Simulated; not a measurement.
**Binding across the interface in h-BN/1T-TaS2 heterobilayer (59 atoms)**

Aim: the interaction energy between the two parts of h-BN/1T-TaS2 heterobilayer (59 atoms) and its distance dependence.

Main program and level: unnamed code; Kohn-Sham DFT, PBE+D3(BJ), PAW (set soft_2), plane waves.

## 1. The starting structure

The cell holds 59 atoms: 16 B, 16 N, 9 Ta and 18 S. Cell: a = 10.048 Å, b = 10.048 Å, c = 18.370 Å, α = 90.0°, β = 90.0°, γ = 120.0°. It derives from BN and TaS2. 16 cells of h-BN (a = 2.504 Å, strained +0.32 %) and 9 cells of 1T-TaS2 (a = 3.36 Å, -0.32 %) on one hexagonal cell, twist 0.00 deg; facing planes 3.31 Å apart; 12 Å of vacuum; displaced by a Gaussian of 0.01 Å. Regions: layer 1, 32 atoms (16 B and 16 N); layer 2, 27 atoms (9 Ta and 18 S). Vacuum lies along c.

As a file:

```xyz
59
Lattice="10.0480 0.0000 0.0000 -5.0240 8.7018 0.0000 0.0000 0.0000 18.3700" Properties=species:S:1:pos:R:3
B     0.0053    1.4571    5.9916
N     1.2570    0.7374    6.0213
B    -1.2765    3.6251    5.9910
N    -0.0085    2.9020    5.9952
B    -2.5106    5.8075    6.0044
N    -1.2426    5.0759    5.9938
B    -3.7820    7.9672    5.9967
N    -2.5279    7.2489    5.9899
B     2.5078    1.4552    5.9914
N     3.7774    0.7243    6.0026
B     1.2688    3.6345    6.0022
N     2.5174    2.9047    6.0180
B     0.0026    5.7984    6.0039
N     1.2651    5.0797    5.9912
B    -1.2636    7.9730    5.9943
N    -0.0024    7.2704    6.0053
B     5.0108    1.4536    6.0053
N     6.2709    0.7429    6.0077
B     3.7626    3.6240    5.9781
N     5.0204    2.9182    6.0053
B     2.5202    5.7949    6.0017
N     3.7594    5.0807    6.0009
B     1.2521    7.9718    6.0048
N     2.5058    7.2531    5.9872
B     7.5281    1.4586    6.0121
N     8.7947    0.7310    6.0031
B     6.2842    3.6064    6.0007
N     7.5273    2.9048    6.0114
B     5.0166    5.7885    5.9875
N     6.2945    5.0868    6.0026
B     3.7633    7.9749    6.0276
N     5.0154    7.2576    5.9877
Ta    5.9003    1.6353   10.8468
S     5.8924    3.5671    9.3189
S     7.5680    2.5893   12.3696
Ta    4.2164    4.5419   10.8238
S     4.2231    6.4669    9.3182
S     5.8983    5.4921   12.3581
Ta    2.5508    7.4488   10.8453
S     7.5686    0.6874    9.3108
S     4.2183    8.4232   12.3643
Ta   -0.8038    1.6601   10.8352
S    -0.8068    3.5855    9.3143
S     0.8618    2.6180   12.3685
Ta   -2.4732    4.5510   10.8287
S    -2.4714    6.4844    9.2969
S    -0.8162    5.5098   12.3573
Ta   -4.1710    7.4408   10.8302
S     0.8685    0.6739    9.3066
S    -2.4909    8.4096   12.3816
Ta    2.5424    1.6493   10.8343
S     2.5446    3.5842    9.3110
S     4.2159    2.5905   12.3715
Ta    0.8713    4.5532   10.8355
S     0.8715    6.5014    9.3134
S     2.5548    5.5221   12.3494
Ta   -0.8058    7.4499   10.8146
S     4.2179    0.6565    9.3132
S     0.8785    8.4048   12.3693
```

Limits known from the start: Spin–orbit coupling is left out, which matters for the levels of the heavy elements.

## 2. Single point at the start

A single point comes first, to see the forces before anything moves.

The input, input.yaml:

```yaml
crystal:
  lattice:
    - [10.048, 0.0, 0.0]
    - [-5.024, 8.70182, 0.0]
    - [0.0, 0.0, 18.37]
  atoms:
    - { symbol: B, position: [0.08425, 0.16745, 0.32616] }
    - { symbol: "N", position: [0.16747, 0.08474, 0.32778] }
    - { symbol: B, position: [0.08125, 0.41659, 0.32613] }
    - { symbol: "N", position: [0.1659, 0.33349, 0.32636] }
    - { symbol: B, position: [0.08383, 0.66739, 0.32686] }
    - { symbol: "N", position: [0.16799, 0.58331, 0.32628] }
    - { symbol: B, position: [0.0814, 0.91558, 0.32644] }
    - { symbol: "N", position: [0.16493, 0.83303, 0.32607] }
    - { symbol: B, position: [0.3332, 0.16723, 0.32615] }
    - { symbol: "N", position: [0.41755, 0.08323, 0.32676] }
    - { symbol: B, position: [0.33511, 0.41767, 0.32674] }
    - { symbol: "N", position: [0.41744, 0.3338, 0.3276] }
    - { symbol: B, position: [0.33343, 0.66634, 0.32683] }
    - { symbol: "N", position: [0.41778, 0.58375, 0.32614] }
    - { symbol: B, position: [0.33237, 0.91625, 0.32631] }
    - { symbol: "N", position: [0.41751, 0.8355, 0.32691] }
    - { symbol: B, position: [0.58221, 0.16705, 0.32691] }
    - { symbol: "N", position: [0.66678, 0.08537, 0.32704] }
    - { symbol: B, position: [0.58269, 0.41646, 0.32543] }
    - { symbol: "N", position: [0.66732, 0.33535, 0.32691] }
    - { symbol: B, position: [0.58379, 0.66594, 0.32671] }
    - { symbol: "N", position: [0.66608, 0.58387, 0.32667] }
    - { symbol: B, position: [0.58267, 0.91611, 0.32688] }
    - { symbol: "N", position: [0.66614, 0.83351, 0.32592] }
    - { symbol: B, position: [0.83302, 0.16762, 0.32728] }
    - { symbol: "N", position: [0.91727, 0.08401, 0.32679] }
    - { symbol: B, position: [0.83264, 0.41444, 0.32666] }
    - { symbol: "N", position: [0.91604, 0.33381, 0.32724] }
    - { symbol: B, position: [0.83187, 0.66521, 0.32594] }
    - { symbol: "N", position: [0.91873, 0.58457, 0.32676] }
    - { symbol: B, position: [0.83276, 0.91646, 0.32812] }
    - { symbol: "N", position: [0.91616, 0.83403, 0.32595] }
    - { symbol: Ta, position: [0.68118, 0.18793, 0.59046] }
    - { symbol: S, position: [0.79139, 0.40992, 0.50729] }
    - { symbol: S, position: [0.90196, 0.29756, 0.67336] }
    - { symbol: Ta, position: [0.6806, 0.52195, 0.58921] }
    - { symbol: S, position: [0.79188, 0.74317, 0.50725] }
    - { symbol: S, position: [0.90258, 0.63114, 0.67273] }
    - { symbol: Ta, position: [0.68187, 0.85601, 0.59038] }
    - { symbol: S, position: [0.79274, 0.079, 0.50685] }
    - { symbol: S, position: [0.9038, 0.96798, 0.67307] }
    - { symbol: Ta, position: [0.01539, 0.19078, 0.58983] }
    - { symbol: S, position: [0.12573, 0.41204, 0.50704] }
    - { symbol: S, position: [0.2362, 0.30086, 0.6733] }
    - { symbol: Ta, position: [0.01536, 0.52299, 0.58948] }
    - { symbol: S, position: [0.12663, 0.74518, 0.50609] }
    - { symbol: S, position: [0.23536, 0.63318, 0.67269] }
    - { symbol: Ta, position: [0.01244, 0.85509, 0.58956] }
    - { symbol: S, position: [0.12516, 0.07744, 0.50662] }
    - { symbol: S, position: [0.23531, 0.96642, 0.67401] }
    - { symbol: Ta, position: [0.34779, 0.18953, 0.58978] }
    - { symbol: S, position: [0.45919, 0.41189, 0.50686] }
    - { symbol: S, position: [0.56843, 0.2977, 0.67346] }
    - { symbol: Ta, position: [0.34834, 0.52325, 0.58985] }
    - { symbol: S, position: [0.4603, 0.74713, 0.50699] }
    - { symbol: S, position: [0.57155, 0.63459, 0.67226] }
    - { symbol: Ta, position: [0.34787, 0.85613, 0.58871] }
    - { symbol: S, position: [0.4575, 0.07544, 0.50698] }
    - { symbol: S, position: [0.57037, 0.96587, 0.67334] }
kpoints:
  mp_grid: { grid: [3, 3, 1] }
hamiltonian:
  xc: pbe
  dispersion: d3bj
scf:
  occupations: { method: gaussian, width: 0.05 }
output:
  forces: true
```

Started as:

```bash
dft run input.yaml --threads 8 --pin off --max-ram 15872MiB --backend cpu --events-out ev --progress --plain --runs-dir out
```

Numbers of over 12 decimals in the logs are rounded to 6 here.

The log of the run:

```text
Engine: dft, aarch64-unknown-linux-gnu
Pseudopotentials: kind: paw
Pseudopotential: B, paw, valence charge 3, recommended cutoff 420 eV (normal), B.paw
Pseudopotential: N, paw, valence charge 5, recommended cutoff 420 eV (normal), N.paw
Pseudopotential: Ta, paw, valence charge 13, recommended cutoff 420 eV (normal), Ta.paw
Pseudopotential: S, paw, valence charge 6, recommended cutoff 420 eV (normal), S.paw
[... 5 lines on functional and potentials left out ...]
Crystal: 59 atoms, lattice volume = 1606.197 Å³
Basis set: ecut = 420 eV, 31333 PW (Γ), exchange–correlation on 144×144×250 points (8 copies of the dense FFT grid, shifted against one another)
Bands: 236, of which v1, the nominal top of the filled ones, is band 177 counted from 1 (176 counted from 0)
Symmetry: 1 space group operations
Space group: P1 (ITA 1), of the structure as read, at distance tolerance 1.2e-4 Å
k-points: 5 of 9 (time reversal used)
[... 9 lines on functional and potentials left out ...]
Initial density: superposition of atomic densities (neutral atoms: chi_scale 0, normalization atom), corrected by the library's trained network
Initial wavefunctions: pseudopotential atomic-orbital guess
Functional: x = pbe(κ = 0.804, μ = 0.219515), c = pbe(β = 0.066725)
SCF iter   1: F=—  HF=-114345.927620 eV  |F-HF|=—  |Δ(HF+E_count)|=         —  Δρ=2.98e-3  dr2=8.71e-1  ethr=1.77e-3  ⟨swp⟩=7.2  Hψ=5556  notcnv=0  defer=133
preconditioner: auto → LDOS  [insulator: Δε(μ)=0.210 eV  Ē_g=10.359 eV  σ=0.050 eV  W_gap=0.57  n_scr=258 (ndim 8)  ℏωp=15.5 eV  f_vac=0.471  D(μ)=28.39/eV (n_scr^D=148)  ε∞_Penn≈3.2  β→1.0]
SCF iter   2: F=—  HF=-114345.872156 eV  |F-HF|=—  |Δ(HF+E_count)|=   5.55e-2  Δρ=1.70e-3  dr2=1.45e-1  ethr=2.47e-4  ⟨swp⟩=2.4  Hψ=1861  notcnv=0  defer=251
SCF iter   3: F=—  HF=-114345.877084 eV  |F-HF|=—  |Δ(HF+E_count)|=   4.93e-3  Δρ=2.12e-3  dr2=1.34e-1  ethr=4.12e-5  ⟨swp⟩=2.0  Hψ=1627  notcnv=0  defer=96
automatic band count: iteration 3 solves 205 bands in place of 236: the levels show a gap, and the empty bands left out lie too high to hold charge; the band table lists the bands solved (type scf.n_extra_bands for more)
SCF iter   4: F=—  HF=-114345.845362 eV  |F-HF|=—  |Δ(HF+E_count)|=   3.17e-2  Δρ=4.41e-4  dr2=5.96e-3  ethr=3.80e-5  ⟨swp⟩=2.0  Hψ=1612  notcnv=0  defer=96
SCF iter   5: F=—  HF=-114345.845620 eV  |F-HF|=—  |Δ(HF+E_count)|=   2.58e-4  Δρ=1.88e-4  dr2=6.50e-4  ethr=1.69e-6  ⟨swp⟩=2.0  Hψ=1625  notcnv=0  defer=96
SCF iter   6: F=—  HF=-114345.845630 eV  |F-HF|=—  |Δ(HF+E_count)|=   9.85e-6  Δρ=8.06e-5  dr2=1.19e-4  ethr=1.84e-7  ⟨swp⟩=2.6  Hψ=1647  notcnv=0  defer=96
SCF iter   7: F=—  HF=-114345.845669 eV  |F-HF|=—  |Δ(HF+E_count)|=   3.91e-5  Δρ=2.33e-5  dr2=1.06e-5  ethr=3.38e-8  ⟨swp⟩=2.0  Hψ=1600  notcnv=0  defer=96
SCF iter   8: F=—  HF=-114345.844431 eV  |F-HF|=—  |Δ(HF+E_count)|=   1.24e-3  Δρ=1.04e-5  dr2=2.60e-6  ethr=3.01e-9  ⟨swp⟩=2.2  Hψ=1732  notcnv=0  defer=99
SCF iter   9: F=—  HF=-114345.844432 eV  |F-HF|=—  |Δ(HF+E_count)|=   6.68e-7  Δρ=4.40e-6  dr2=5.79e-7  ethr=7.37e-10  ⟨swp⟩=2.0  Hψ=1614  notcnv=0  defer=99
SCF iter  10: F=—  HF=-114345.844433 eV  |F-HF|=—  |Δ(HF+E_count)|=   8.17e-7  Δρ=2.17e-6  dr2=1.40e-7  ethr=1.64e-10  ⟨swp⟩=2.0  Hψ=1571  notcnv=0  defer=99
SCF iter  11: F=-114345.844433 eV  HF=-114345.844433 eV  |F-HF|=3.78e-9  |Δ(HF+E_count)|=   1.59e-8  Δρ=1.07e-6  dr2=4.04e-8  ethr=2.83e-11  ⟨swp⟩=5.0  Hψ=3434  notcnv=0
SCF 1 converged in 11 iterations: F = -114345.844433 eV  dr2 = 4.04e-8
  greatest PAW one-centre occupation: 0.999 electrons in one spin orbital (limit 2), on the Ta atom at site 38 (counted from 0), in its partial waves of l = 0
SCF converged after 11 iterations
Free energy (F): -114345.844433 eV
Harris-Foulkes:  -114345.844433 eV  (|F-HF|=3.78e-9)
Internal energy: -114345.808967 eV  (E = F + TS)
E sigma→0 (E₀):  -114345.826700 eV
Entropy (-TS):   -0.035466 eV (-0.601 meV/atom)
Fermi energy:    1.913578 eV
--- Per-component energies (eV) ---
  E_band       = -4405.432106
  E_kinetic    = 8150.254959
  E_local      = -127144.402132  (includes V_loc(G=0)·N_el)
  E_nonlocal   = 1563.932576
  E_hartree    = 59870.196169
  E_xc         = -5192.727010
  E_vxc        = -5244.552833  (∫ρ·V_xc dr)
  E_paw        = -89683.133796  (= ΣΔE_a)
  E_vpaw       = -1471.034271  (= ΣTr[D̂ρ^β])
  E_aug_tail   = 0.002931  (compensation charges beyond the density's cutoff)
  E_ewald      = 38102.291339
  E_disp       = -12.224004  (pairwise vdW)
  E_smearing   = -0.035466  (= −TS)
  E_closure    = 0.000000  (closes the sum)
  Σ components = -114345.844433   (vs F -114345.844433, Δ=0.00e0)
--- Forces (eV/Å), atoms counted from 1 ---
  atom   1  B     -0.31040900    -0.02511045     0.23512933
  atom   2  N      0.02241972    -0.67090179    -0.35075072
  atom   3  B      0.90171521     0.13441167     0.16282796
  atom   4  N      0.38256094     0.40939266    -0.10670963
  atom   5  B      0.29715388    -0.20781947    -0.09176353
  atom   6  N     -0.66827881     0.12213971     0.05180978
  atom   7  B      0.21201372     0.73034277     0.05709958
  atom   8  N      0.50016791     0.31550183    -0.02397457
  atom   9  B      0.38391868    -0.21040581     0.31675825
  atom  10  N     -0.97236989     0.05049151    -0.20612081
  atom  11  B     -0.76446621    -0.31914738     0.00536510
  atom  12  N     -0.21213209    -0.17883878    -0.36008311
  atom  13  B      0.21933622     0.46567612    -0.07476773
  atom  14  N     -0.20326648    -0.03349497     0.10524002
[...]
atom  58  S      0.01217948     0.29390607    -0.23038759
  atom  59  S     -0.13303858    -0.03324145     0.16510438
  max |Σ_I F_I| component: 2.03e-4 eV/Å
```

It took 38 s on 8 threads of Arm Neoverse V1, shared host; peak memory 7.4 GiB.

The r.m.s. force at the start is 0.32 eV/Å.

## 3. Relaxation

The atoms are relaxed in the fixed cell, aiming at the force tolerance of the input.

The input, input.yaml:

```yaml
crystal:
  lattice:
    - [10.048, 0.0, 0.0]
    - [-5.024, 8.70182, 0.0]
    - [0.0, 0.0, 18.37]
  atoms:
    [... the 59 atom lines of step 2 ...]
kpoints:
  mp_grid: { grid: [3, 3, 1] }
hamiltonian:
  xc: pbe
  dispersion: d3bj
scf:
  occupations: { method: gaussian, width: 0.05 }
output:
  forces: true
relax:
  f_tol: 0.05
  max_steps: 120
```

The log of the run:

```text
[...]
Crystal: 59 atoms, lattice volume = 1606.197 Å³
Basis set: ecut = 420 eV, 31333 PW (Γ), exchange–correlation on 144×144×250 points (8 copies of the dense FFT grid, shifted against one another)
Bands: 236, of which v1, the nominal top of the filled ones, is band 177 counted from 1 (176 counted from 0)
Symmetry: 1 space group operations
[...]
k-points: 5 of 9 (time reversal used)
[...]
SCF iter   1: F=—  HF=-114345.927622 eV  |F-HF|=—  |Δ(HF+E_count)|=         —  Δρ=2.98e-3  dr2=8.71e-1  ethr=1.77e-3  ⟨swp⟩=7.2  Hψ=5556  notcnv=0  defer=133
[...]
SCF iter   7: F=-114345.844428 eV  HF=-114345.844423 eV  |F-HF|=4.84e-6  |Δ(HF+E_count)|=   2.12e-5  Δρ=2.33e-5  dr2=1.05e-5  ethr=1.77e-8  ⟨swp⟩=3.0  Hψ=4218  notcnv=0
SCF 1 converged in 7 iterations: F = -114345.844428 eV  dr2 = 1.05e-5
[...]
relax step   1: F+E_penalty+E_count = -114345.84442793 eV  Δ(F+E_penalty+E_count) = +0.000e0 eV  max|allowed force component| = 1.369e0 eV/Å  Δτ_max = 0.0000 Å  (7 SCF iters, dr2 threshold 6.25e-5 eV, accepted)
[...]
relax step   2: F+E_penalty+E_count = -114345.99283319 eV  Δ(F+E_penalty+E_count) = -1.484e-1 eV  max|allowed force component| = 7.660e-1 eV/Å  Δτ_max = 0.0613 Å  (7 SCF iters, dr2 threshold 1.00e-4 eV, accepted)
[...]
relax step   3: F+E_penalty+E_count = -114346.05676980 eV  Δ(F+E_penalty+E_count) = -6.394e-2 eV  max|allowed force component| = 1.515e-2 eV/Å  Δτ_max = 0.0440 Å  (7 SCF iters, dr2 threshold 3.67e-5 eV, accepted)
[...]
relax step   4: F+E_penalty+E_count = -114346.05677574 eV  Δ(F+E_penalty+E_count) = -5.939e-6 eV  max|allowed force component| = 1.489e-2 eV/Å  Δτ_max = 0.0000 Å  (5 SCF iters, accepted)
SCF converged after 5 iterations
Free energy (F): -114346.056776 eV
[...]
Internal energy: -114346.021022 eV  (E = F + TS)
E sigma→0 (E₀):  -114346.038899 eV
Entropy (-TS):   -0.035754 eV (-0.606 meV/atom)
Fermi energy:    1.892084 eV
[...]
--- Forces (eV/Å), atoms counted from 1 ---
  atom   1  B      0.00245191    -0.00554560     0.00109123
  atom   2  N     -0.00219495     0.00796869     0.00297061
  atom   3  B     -0.00355458     0.00122289     0.00623549
  atom   4  N     -0.00983428     0.00146314    -0.00100323
  atom   5  B      0.00102851     0.00791409     0.00448764
  atom   6  N      0.01267984    -0.00676784    -0.00037413
  atom   7  B      0.00646782    -0.00500593     0.00089725
  atom   8  N     -0.01144381    -0.00838344     0.00240508
  atom   9  B     -0.00060961     0.00190685     0.00285218
  atom  10  N      0.00658892    -0.00980366     0.00536633
  atom  11  B      0.00929879     0.00030879     0.00011233
  atom  12  N     -0.00131915     0.00061837     0.00718683
  atom  13  B     -0.00260152    -0.00375202     0.00148460
  atom  14  N     -0.00224843    -0.00126042     0.00213223
[...]
atom  58  S      0.00058590     0.00444368    -0.01479760
  atom  59  S      0.00031397     0.00184862    -0.00038448
  max |Σ_I F_I| component: 4.06e-4 eV/Å
--- Relaxed structure (4 steps of the walk, 4 accepted, 0 SCFs on fresh bases) ---
  F+E_penalty+E_count = -114346.05677574 eV   max|allowed force component| = 1.489e-2 eV/Å
  atoms:
    - { symbol: B, position: [0.083300, 0.166976, 0.325345] }
    - { symbol: N, position: [0.166580, 0.083635, 0.323203] }
    - { symbol: B, position: [0.083280, 0.416978, 0.327737] }
    - { symbol: N, position: [0.166621, 0.333605, 0.326102] }
[...]
- { symbol: S, position: [0.569769, 0.966515, 0.673753] }
```

The job ended after 1.9 min (8 threads; peak memory 7.5 GiB; 15 min of CPU time).

The relaxation converged after 4 steps, 0.212 eV below its start, with a largest force component of 0.015 eV/Å.

(Part 1 of 3 ends here.)

[Logs are printed without paths, hosts, clocks, repeated set-up lines and the standing remarks that a program may print on its own settings, such as how far it seeks lower states.]

[Hosts, paths, dates, database ids (printed as entryN), source tags and the programs' standing remarks are cut or masked in the printed files.]
